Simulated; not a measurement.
## What other settings do to the phonons of GeH2 (model cell, started as rutile)

Wanted: the effect of changed and faulty phonon settings on GeH2 (model cell, started as rutile).

Main program and level: unnamed code; DFT PBEsol, scalar-relativistic, plane waves, PAW.

The structure was built from a prototype and need not be the compound's stable phase.

## (1) The starting structure

The structure is tetragonal, space group P4_2/mnm (No. 136). Conventional cell: a = 4.316 Å, b = 4.316 Å, c = 3.250 Å, α = 90.00°, β = 90.00°, γ = 90.00°. Nearest to Ge lie 2 H at 1.89 Å. Nearest to H lie 1 Ge at 1.89 Å. Farther neighbours are not listed.

Coordinates:

```cif
data_structure
_symmetry_space_group_name_H-M 'P 1'
_symmetry_Int_Tables_number 1
_cell_length_a 4.3162
_cell_length_b 4.3162
_cell_length_c 3.2501
_cell_angle_alpha 90.000
_cell_angle_beta 90.000
_cell_angle_gamma 90.000
_cell_volume 60.55
loop_
_atom_site_label
_atom_site_type_symbol
_atom_site_fract_x
_atom_site_fract_y
_atom_site_fract_z
_atom_site_occupancy
Ge1 Ge 0.00000 0.00000 0.00000 1
Ge2 Ge 0.50000 0.50000 0.50000 1
H3 H 0.30963 0.30963 0.00000 1
H4 H 0.69037 0.69037 0.00000 1
H5 H 0.80963 0.19037 0.50000 1
H6 H 0.19037 0.80963 0.50000 1
```

## (2) Response at finite wavevector

The cell comes from relaxations at this level that are not shown. Stability and thermal properties need the whole zone. Linear response on a 2×2×2 q mesh gives force constants as far as a supercell of that size would.

input.yaml

```yaml
crystal:
  lattice:
    - [4.3161536403, 0.0, 0.0]
    - [0.0, 4.3161536403, 0.0]
    - [0.0, 0.0, 3.2501309717]
  atoms:
    - { symbol: Ge, position: [0.0, 0.0, 0.0] }
    - { symbol: Ge, position: [0.5, 0.5, 0.5] }
    - { symbol: H, position: [0.3096270202, 0.3096270202, 0.0] }
    - { symbol: H, position: [0.6903729798, 0.6903729798, 0.0] }
    - { symbol: H, position: [0.8096270202, 0.1903729798, 0.5] }
    - { symbol: H, position: [0.1903729798, 0.8096270202, 0.5] }
kpoints:
  mp_grid: { grid: [8, 8, 10] }
hamiltonian:
  xc: pbesol
scf:
  occupations: { method: methfessel_paxton, width: 0.15 }
output:
  eigenvalues: true
phonons:
  method: dfpt
  qmesh: [2, 2, 2]
  temperatures: { t_max: 1000, t_step: 50 }
  qpath:
    path:
      - [[0.0, 0.0, 0.0], [0.0, 0.5, 0.0], [0.5, 0.5, 0.0], [0.0, 0.0, 0.0], [0.0, 0.0, 0.5], [0.0, 0.5, 0.5], [0.5, 0.5, 0.5], [0.0, 0.0, 0.5]]
      - [[0.0, 0.5, 0.0], [0.0, 0.5, 0.5]]
      - [[0.5, 0.5, 0.0], [0.5, 0.5, 0.5]]
    npoints: 10
```

Started as:

```sh
> dft run input.yaml --threads 8 --pin off --max-ram 14336MiB --backend cpu --events-out ev --progress --plain --runs-dir out
```

Numbers of over 12 decimals in the logs are rounded to 6 here.

The program printed:

```text
Warning: phonons: the dynamical matrix that this run interpolates holds no multipole term above the dipole-dipole one, and a site of this crystal is no centre of inversion, so its interpolated transverse optical and acoustic branches and sound speeds can stay off near Gamma, and the density of states and the thermodynamics with them. What a run solves at a wave vector of phonons.qpoints, Gamma apart, where the deck admits one, is free of this, and under fd what a larger phonons.supercell samples
Engine: dft, aarch64-unknown-linux-gnu
Pseudopotentials: kind: paw
Pseudopotential: Ge, paw, valence charge 14, recommended cutoff 420 eV (normal), Ge.paw
Pseudopotential: H, paw, valence charge 1, recommended cutoff 420 eV (normal), H.paw
Functional definition: PBEsol
  exchange = pbesol_x
  correlation = pbesol_c
Crystal: 6 atoms, lattice volume = 60.547 Å³
Basis set: ecut = 420 eV, 1171 PW (Γ), exchange–correlation on 60×60×48 points (8 copies of the dense FFT grid, shifted against one another)
Bands: 22, of which v1, the nominal top of the filled ones, is band 16 counted from 1 (15 counted from 0)
Symmetry: 16 space group operations
k-points: 90 of 640
Non-local potential: Ge, projectors of the file, l = 0: 2, l = 1: 2, l = 2: 3, l = 3: 1
Non-local potential: H, projectors of the file, l = 0: 2, l = 1: 1
PAW form: soft (Blöchl's): semilocal exchange-correlation on the pseudo side does not see the compensation charge
PAW frozen core: Ge, regenerated for the run's functional, and the local potential with it (the file was generated under x = pbe(κ = 0.804, μ = 0.219515), c = pbe(β = 0.066725))
PAW one-centre angular grid: Ge, 590 points (default); XC on 64 Gauss nodes
PAW one-centre angular grid: H, 110 points (default); XC on 64 Gauss nodes
Initial density: superposition of atomic densities (neutral atoms: chi_scale 0, normalization atom), corrected by the library's trained network
Initial wavefunctions: pseudopotential atomic-orbital guess
Functional: x = pbesol(κ = 0.804, μ = 0.123457), c = pbesol(β = 0.046)
SCF iter   1: F=—  HF=-8566.751557 eV  |F-HF|=—  |Δ(HF+E_count)|=         —  Δρ=7.97e-3  dr2=2.96e-2  ethr=1.77e-3  ⟨swp⟩=5.1  Hψ=8043  notcnv=0
preconditioner: auto → Kerker (q_TF=auto, 2.453 Å⁻¹)  [metal: Δε(μ)=0.047 eV  Ē_g=21.867 eV  σ=0.150 eV  W_gap=0.26  n_scr=18 (ndim 8)  ℏωp=27.0 eV  f_vac=0.000  D(μ)=1.41/eV (n_scr^D=6)]
SCF iter   2: F=—  HF=-8566.743470 eV  |F-HF|=—  |Δ(HF+E_count)|=   8.09e-3  S|Δr|=    0.00e0  Δρ=4.20e-3  dr2=8.70e-3  ethr=9.24e-5  ⟨swp⟩=1.0  Hψ=2700  notcnv=0
SCF iter   3: F=—  HF=-8566.740679 eV  |F-HF|=—  |Δ(HF+E_count)|=   2.79e-3  S|Δr|=    0.00e0  Δρ=6.81e-4  dr2=1.49e-4  ethr=2.72e-5  ⟨swp⟩=3.0  Hψ=3361  notcnv=0
SCF iter   4: F=—  HF=-8566.740524 eV  |F-HF|=—  |Δ(HF+E_count)|=   1.55e-4  S|Δr|=    0.00e0  Δρ=3.88e-4  dr2=5.42e-5  ethr=4.67e-7  ⟨swp⟩=2.2  Hψ=3143  notcnv=0
SCF iter   5: F=—  HF=-8566.740564 eV  |F-HF|=—  |Δ(HF+E_count)|=   3.99e-5  S|Δr|=    0.00e0  Δρ=1.68e-4  dr2=1.13e-5  ethr=1.70e-7  ⟨swp⟩=2.0  Hψ=3320  notcnv=0
SCF iter   6: F=—  HF=-8566.740555 eV  |F-HF|=—  |Δ(HF+E_count)|=   9.28e-6  S|Δr|=    0.00e0  Δρ=5.09e-5  dr2=1.46e-6  ethr=3.53e-8  ⟨swp⟩=2.0  Hψ=3251  notcnv=0
SCF iter   7: F=—  HF=-8566.740554 eV  |F-HF|=—  |Δ(HF+E_count)|=   6.74e-7  S|Δr|=    0.00e0  Δρ=5.37e-6  dr2=3.10e-8  ethr=4.58e-9  ⟨swp⟩=2.0  Hψ=3320  notcnv=0
SCF iter   8: F=—  HF=-8566.740554 eV  |F-HF|=—  |Δ(HF+E_count)|=   3.86e-9  S|Δr|=    0.00e0  Δρ=2.04e-6  dr2=1.56e-9  ethr=9.69e-11  ⟨swp⟩=2.0  Hψ=3321  notcnv=0
SCF iter   9: F=—  HF=-8566.740554 eV  |F-HF|=—  |Δ(HF+E_count)|=  6.20e-10  S|Δr|=    0.00e0  Δρ=2.65e-7  dr2=3.22e-11  ethr=4.88e-12  ⟨swp⟩=2.0  Hψ=2918  notcnv=0
SCF iter  10: F=-8566.740554 eV  HF=-8566.740554 eV  |F-HF|=1.82e-12  |Δ(HF+E_count)|=  1.27e-11  S|Δr|=    0.00e0  Δρ=2.48e-8  dr2=3.82e-13  ethr=1.00e-12  ⟨swp⟩=7.4  Hψ=8478  notcnv=0
SCF 1 converged in 10 iterations: F = -8566.740554 eV  dr2 = 3.82e-13
  greatest PAW one-centre occupation: 0.998 electrons in one spin orbital (limit 2), on the Ge atom at site 0 (counted from 0), in its partial waves of l = 2
Initial density: read from a saved state, or passed on in memory by an earlier SCF of this step, an earlier step, the calling program or the single point that the run made first
iter 1 solved again at ethr=1.21e-7 eV; its pass at ethr=3.10e-3 eV (dr2=3.86e-5 eV) is discarded
SCF iter   1: F=—  HF=-8566.740554 eV  |F-HF|=—  |Δ(HF+E_count)|=         —  Δρ=3.32e-7  dr2=5.64e-11  ethr=1.21e-7  ⟨swp⟩=2.9  Hψ=12697  notcnv=0
eigensolver tolerance schedule: the retry pair's looser diagonalisation over-reported the residual by 683943.40 of it (diagonalisation noise at an unbounded share of the residual, at the tolerance the schedule requests for it); recorded, not acted on — ethr = c·dr2/N_el stays at c = 1.0e-1
preconditioner: auto → Kerker (q_TF=auto, 2.453 Å⁻¹)  [metal: Δε(μ)=0.062 eV  Ē_g=21.840 eV  σ=0.150 eV  W_gap=0.34  n_scr=18 (ndim 8)  ℏωp=27.0 eV  f_vac=0.000  D(μ)=1.35/eV (n_scr^D=6)]
SCF iter   2: F=—  HF=-8566.740554 eV  |F-HF|=—  |Δ(HF+E_count)|=   1.20e-7  S|Δr|=    0.00e0  Δρ=2.88e-7  dr2=3.19e-11  ethr=1.00e-12  ⟨swp⟩=3.1  Hψ=4679  notcnv=0
SCF iter   3: F=—  HF=-8566.740554 eV  |F-HF|=—  |Δ(HF+E_count)|=  4.91e-11  S|Δr|=    0.00e0  Δρ=1.48e-7  dr2=9.69e-12  ethr=1.00e-12  ⟨swp⟩=1.9  Hψ=4951  notcnv=0
SCF iter   4: F=-8566.740554 eV  HF=-8566.740554 eV  |F-HF|=5.46e-12  |Δ(HF+E_count)|=  1.09e-11  S|Δr|=    0.00e0  Δρ=7.08e-8  dr2=2.67e-12  ethr=1.00e-12  ⟨swp⟩=2.0  Hψ=3777  notcnv=0
SCF 2 converged in 4 iterations: F = -8566.740554 eV  dr2 = 2.67e-12
  greatest PAW one-centre occupation: 0.998 electrons in one spin orbital (limit 2), on the Ge atom at site 1 (counted from 0), in its partial waves of l = 2
phonons: the bands overlap, so this run is a metal and interpolates without the dipole-dipole term. If the crystal is really an insulator or semiconductor, its LO-TO splitting is missing
NSCF: frozen V_eff on 90 k-points
NSCF: frozen V_eff on 204 k-points
DFPT response loops at q = (0, 0, 0) (fractional): preconditioner auto → Kerker (q_TF=auto, 2.453 Å⁻¹) (partly filled bands, converged f_vac=0.000); β = 1.00, the filter's whole step (`scf.mixing.beta` (0.50) is not read by the response loops under this deck's `scf.mixing.preconditioner`; to damp them name `kerker` or `kerker_dos`, under which they read `scf.mixing.beta`, and type it under 1.00, their step now; both keys bind the ground state too); Broyden in place of MSR1
NSCF: frozen V_eff on 408 k-points
DFPT response loops at q = (0, 0, -0.5) (fractional): mixed as the last ones told, above
NSCF: frozen V_eff on 408 k-points
DFPT response loops at q = (0, -0.5, 0) (fractional): mixed as the last ones told, above
NSCF: frozen V_eff on 408 k-points
DFPT response loops at q = (0, -0.5, -0.5) (fractional): mixed as the last ones told, above
NSCF: frozen V_eff on 408 k-points
DFPT response loops at q = (-0.5, -0.5, 0) (fractional): mixed as the last ones told, above
NSCF: frozen V_eff on 408 k-points
DFPT response loops at q = (-0.5, -0.5, -0.5) (fractional): mixed as the last ones told, above
SCF converged after 10 iterations
Stability not checked: this state was not tested for a lower state beside it, because cold or Methfessel-Paxton smearing, or corrected tetrahedra, fill the levels in a way that the test cannot read (fill_not_monotonic; see scf.lower_state_search)
Free energy (F): -8566.740554 eV
Harris-Foulkes:  -8566.740554 eV  (|F-HF|=1.82e-12)
Internal energy: -8566.739779 eV  (E = F + TS)
E sigma→0 (E₀):  -8566.740360 eV
Entropy (-TS):   -0.000775 eV (-0.129 meV/atom)
Fermi energy:    7.140968 eV
--- Per-component energies (eV) ---
  E_band       = -346.082914
  E_kinetic    = 271.396179
  E_local      = -4920.341938  (includes V_loc(G=0)·N_el)
  E_nonlocal   = 838.221638
  E_hartree    = 2125.827608
  E_xc         = -184.217509
  E_vxc        = -173.844619  (∫ρ·V_xc dr)
  E_paw        = -3951.527377  (= ΣΔE_a)
  E_vpaw       = -613.166150  (= ΣTr[D̂ρ^β])
  E_aug_tail   = -0.003212  (compensation charges beyond the density's cutoff)
  E_ewald      = -2747.931040
  E_core_change = 1.835872  (= ΣΔE_core)
  E_smearing   = -0.000775  (= −TS)
  E_closure    = 0.000000  (closes the sum)
  Σ components = -8566.740554   (vs F -8566.740554, Δ=0.00e0)
--- Band table (eV; the first three rows and the last of 90) ---
  k-point 0: bands = [... 12 lower, 1.0863, 1.0863, 5.4195, 8.5799, 9.0323, 9.8880, 9.8880, 12.3198, ... 2 higher]
  k-point 1: bands = [... 12 lower, 1.2048, 1.2048, 4.4086, 9.1704, 9.2129, 9.9352, 9.9352, 10.6166, ... 2 higher]
  k-point 2: bands = [... 12 lower, 1.5470, 1.5470, 2.6241, 8.4250, 9.5849, 9.8609, 9.8609, 10.1129, ... 2 higher]
  k-point 89: bands = [... 12 lower, 1.2300, 1.2300, 1.7669, 1.7669, 5.5296, 5.5296, 13.9744, 13.9744, ... 2 higher]
--- Phonons (Γ-DFPT): 4 representative perturbations + reference (Σ response iterations 15) ---
  ASR residual: 1.188e-5 → 0.000e0 eV/Å²; symmetrization residual: 2.792e-7 eV/Å²
  ASR residual per site (eV/Å²): 1.19e-5 1.19e-5 3.40e-6 3.40e-6 3.40e-6 3.40e-6
  Γ frequencies (cm⁻¹): -553.27 -395.54 0.00 0.00 0.00 95.89 175.40 175.40 296.63 355.77 355.77 558.85 558.85 607.97 607.97 722.24 881.82 1121.42
--- Phonons (arbitrary-q DFPT): 6 irreducible q on the 2×2×2 mesh ---
  q = [0.0000, 0.0000, 0.0000] (star 1, of the zone-centre solve; hermiticity 1.15e-7, symmetrization 3.24e-12): -553.27 -395.54 -0.00 -0.00 0.00 95.89 175.40 175.40 296.63 355.77 355.77 558.85 558.85 607.97 607.97 722.24 881.82 1121.42
  q = [0.0000, 0.0000, -0.5000] (star 1, 4 solved perturbations in 660 linear systems a pass and spin channel, the states on 204 of 640 k-point pairs; hermiticity 5.77e-8, symmetrization 1.09e-12): -828.53 -828.53 80.52 80.52 108.16 108.16 173.81 173.81 308.02 308.02 365.11 365.11 527.94 527.94 673.22 673.22 979.75 979.75
  q = [0.0000, -0.5000, 0.0000] (star 2, 6 solved perturbations on 204 of 640 k-point pairs; hermiticity 1.29e-7, symmetrization 5.29e-13): -329.54 -329.54 41.99 41.99 99.83 99.83 106.50 106.50 394.93 394.93 531.85 531.85 616.22 616.22 672.61 672.61 944.91 944.91
  q = [0.0000, -0.5000, -0.5000] (star 2, 6 solved perturbations on 204 of 640 k-point pairs; hermiticity 3.90e-8, symmetrization 7.09e-14): -675.59 -675.59 10.90 10.90 93.24 93.24 179.52 179.52 374.44 374.44 483.49 483.49 555.00 555.00 729.10 729.10 1009.57 1009.57
  q = [-0.5000, -0.5000, 0.0000] (star 1, 4 solved perturbations in 660 linear systems a pass and spin channel, the states on 204 of 640 k-point pairs; hermiticity 4.12e-8, symmetrization 1.21e-12): -450.78 -450.78 -136.08 -136.08 53.97 53.97 62.18 62.18 190.35 190.35 490.07 490.07 553.72 553.72 574.70 574.70 980.04 980.04
  q = [-0.5000, -0.5000, -0.5000] (star 1, 4 solved perturbations in 660 linear systems a pass and spin channel, the states on 204 of 640 k-point pairs; hermiticity 3.36e-8, symmetrization 8.91e-13): -785.88 -785.88 68.41 68.41 114.43 114.43 175.21 175.21 351.14 351.14 493.57 493.57 574.14 574.14 607.81 607.81 965.70 965.70
  sum rule: each row above includes the acoustic sum rule's correction from the zone centre's row sums; it moved no ω² by more than (0.98 cm⁻¹)²
  mesh force constants: q→R imaginary residual 2.86e-17; ASR residual 1.188e-5 → 0.000e0 eV/Å²; symmetrization residual 2.220e-15 eV/Å²
  interpolated dispersion: 93 rows × 18 modes
  density of states and harmonic sums: on the 14×14×20 q-mesh, interpolated from the force constants of a 2×2×2 supercell (no non-analytic term)
  largest difference from the sums on the solved wave vectors: F 5.10e-2 eV, S 5.99e-5 and C_V 3.73e-5 eV/K
  zero-point energy: 0.396150 eV/cell   skipped modes (ω ≤ 0): 998, of them read as no rigid motion or as one in doubt: 995 (2.485e0 modes/cell left out, lowest -828.53 cm⁻¹)   left out of the sums: 1.38e-1 of the cell's modes: C_V's classical limit lies that fraction below 3 k_B per atom; for a crystal, a wire or a layer, F and S can be off by more, and a phonons.interpolated_qmesh denser along its periods is the remedy for the sampling
```

Wall time 88 s (8 threads of Arm Neoverse V2, shared host); peak memory 1 GiB; 11 min of CPU time.

This step gave:

| Property | Result |
| --- | --- |
| volume per atom | 10.09 Å³ |
| gap on the k-mesh | 0 eV |
| sum-rule residual before enforcement | 1.19e-5 eV/Å² |
| lowest frequency on the path | -828.5 cm⁻¹ |
| point group | 4/mmm |
| highest frequency on the path or at a solved wavevector | 1121 cm⁻¹ |
| highest optical mode at the zone centre (no LO-TO term) | 1121 cm⁻¹ |
| lowest optical zone-centre mode | -553.3 cm⁻¹ |
| lowest mode on the q mesh (acoustic modes at Γ apart) | -828.5 cm⁻¹ |

Frequencies (cm⁻¹) solved at each irreducible wavevector; negative means imaginary. Frequencies by wavevector, by row:

```
q in reciprocal lattice units  star  mode 1  mode 2  mode 3  mode 4  mode 16  mode 17  mode 18
                        0 0 0     1  -553.3  -395.5       0       0    722.2    881.8     1121
                     0 0 -0.5     1  -828.5  -828.5    80.5    80.5    673.2    979.8    979.8
                     0 -0.5 0     2  -329.5  -329.5      42      42    672.6    944.9    944.9
                  0 -0.5 -0.5     2  -675.6  -675.6    10.9    10.9    729.1     1010     1010
                  -0.5 -0.5 0     1  -450.8  -450.8  -136.1  -136.1    574.7      980      980
               -0.5 -0.5 -0.5     1  -785.9  -785.9    68.4    68.4    607.8    965.7    965.7
```

Symmetry leaves 6 wavevectors to solve. The lowest mode among them, the acoustic zeros apart, lies at q = (0, 0, -0.5) and is imaginary, 828.5i cm⁻¹, so the energy falls along it.

## (3) Test: coarser exchange-correlation grid

The change under test: coarser exchange-correlation grid. A coarse grid for exchange and correlation breaks translation symmetry slightly, which shows in the acoustic modes.

Edit input.yaml of step 2 so:

```diff
@@ -30 +30,3 @@
     npoints: 10
+basis:
+  xc_grid: 1
```

The program printed:

```text
[...]
Crystal: 6 atoms, lattice volume = 60.547 Å³
Basis set: ecut = 420 eV, 1171 PW (Γ)
Bands: 22, of which v1, the nominal top of the filled ones, is band 16 counted from 1 (15 counted from 0)
Symmetry: 16 space group operations
k-points: 90 of 640
[...]
SCF iter   1: F=—  HF=-8566.751534 eV  |F-HF|=—  |Δ(HF+E_count)|=         —  Δρ=7.97e-3  dr2=2.96e-2  ethr=1.77e-3  ⟨swp⟩=5.1  Hψ=8043  notcnv=0
[...]
SCF iter  10: F=-8566.740533 eV  HF=-8566.740533 eV  |F-HF|=0.00e0  |Δ(HF+E_count)|=  1.09e-11  S|Δr|=    0.00e0  Δρ=2.48e-8  dr2=3.81e-13  ethr=1.00e-12  ⟨swp⟩=7.4  Hψ=8478  notcnv=0
SCF 1 converged in 10 iterations: F = -8566.740533 eV  dr2 = 3.81e-13
[...]
SCF iter   4: F=-8566.740533 eV  HF=-8566.740533 eV  |F-HF|=9.09e-12  |Δ(HF+E_count)|=  9.09e-12  S|Δr|=    0.00e0  Δρ=7.07e-8  dr2=2.70e-12  ethr=1.00e-12  ⟨swp⟩=2.0  Hψ=3777  notcnv=0
SCF 2 converged in 4 iterations: F = -8566.740533 eV  dr2 = 2.70e-12
[...]
NSCF: frozen V_eff on 90 k-points
[...]
SCF converged after 10 iterations
[...]
Free energy (F): -8566.740533 eV
[...]
Internal energy: -8566.739758 eV  (E = F + TS)
E sigma→0 (E₀):  -8566.740339 eV
Entropy (-TS):   -0.000775 eV (-0.129 meV/atom)
Fermi energy:    7.140968 eV
[...]
--- Band table (eV; the first three rows and the last of 90) ---
  k-point 0: bands = [... 12 lower, 1.0863, 1.0863, 5.4195, 8.5799, 9.0323, 9.8880, 9.8880, 12.3199, ... 2 higher]
  k-point 1: bands = [... 12 lower, 1.2048, 1.2048, 4.4086, 9.1704, 9.2129, 9.9352, 9.9352, 10.6166, ... 2 higher]
  k-point 2: bands = [... 12 lower, 1.5470, 1.5470, 2.6241, 8.4250, 9.5849, 9.8609, 9.8609, 10.1129, ... 2 higher]
  k-point 89: bands = [... 12 lower, 1.2300, 1.2300, 1.7669, 1.7669, 5.5296, 5.5296, 13.9744, 13.9744, ... 2 higher]
[...]
ASR residual: 2.976e-4 → 0.000e0 eV/Å²; symmetrization residual: 2.180e-7 eV/Å²
  ASR residual per site (eV/Å²): 2.98e-4 2.98e-4 3.71e-6 3.71e-6 3.71e-6 3.71e-6
[...]
--- Phonons (arbitrary-q DFPT): 6 irreducible q on the 2×2×2 mesh ---
[...]
interpolated dispersion: 93 rows × 18 modes
[...]
```

The job ended after 93 s (8 threads; peak memory 1.1 GiB; 12 min of CPU time).

This step gave:

```yaml
sum_rule_residual_before_enforcement: 2.98e-4 eV/Å²
```

Frequencies (cm⁻¹) solved at each irreducible wavevector; negative means imaginary. Frequencies by wavevector, by row:

(Unchanged from step 2.)

[end of part 1 of 2]

[Logs are printed without paths, hosts, clocks, repeated set-up lines and the standing remarks that a program may print on its own settings, such as how far it seeks lower states.]

[Hosts, paths, dates, database ids (printed as entryN), source tags and the programs' standing remarks are cut or masked in the printed files.]
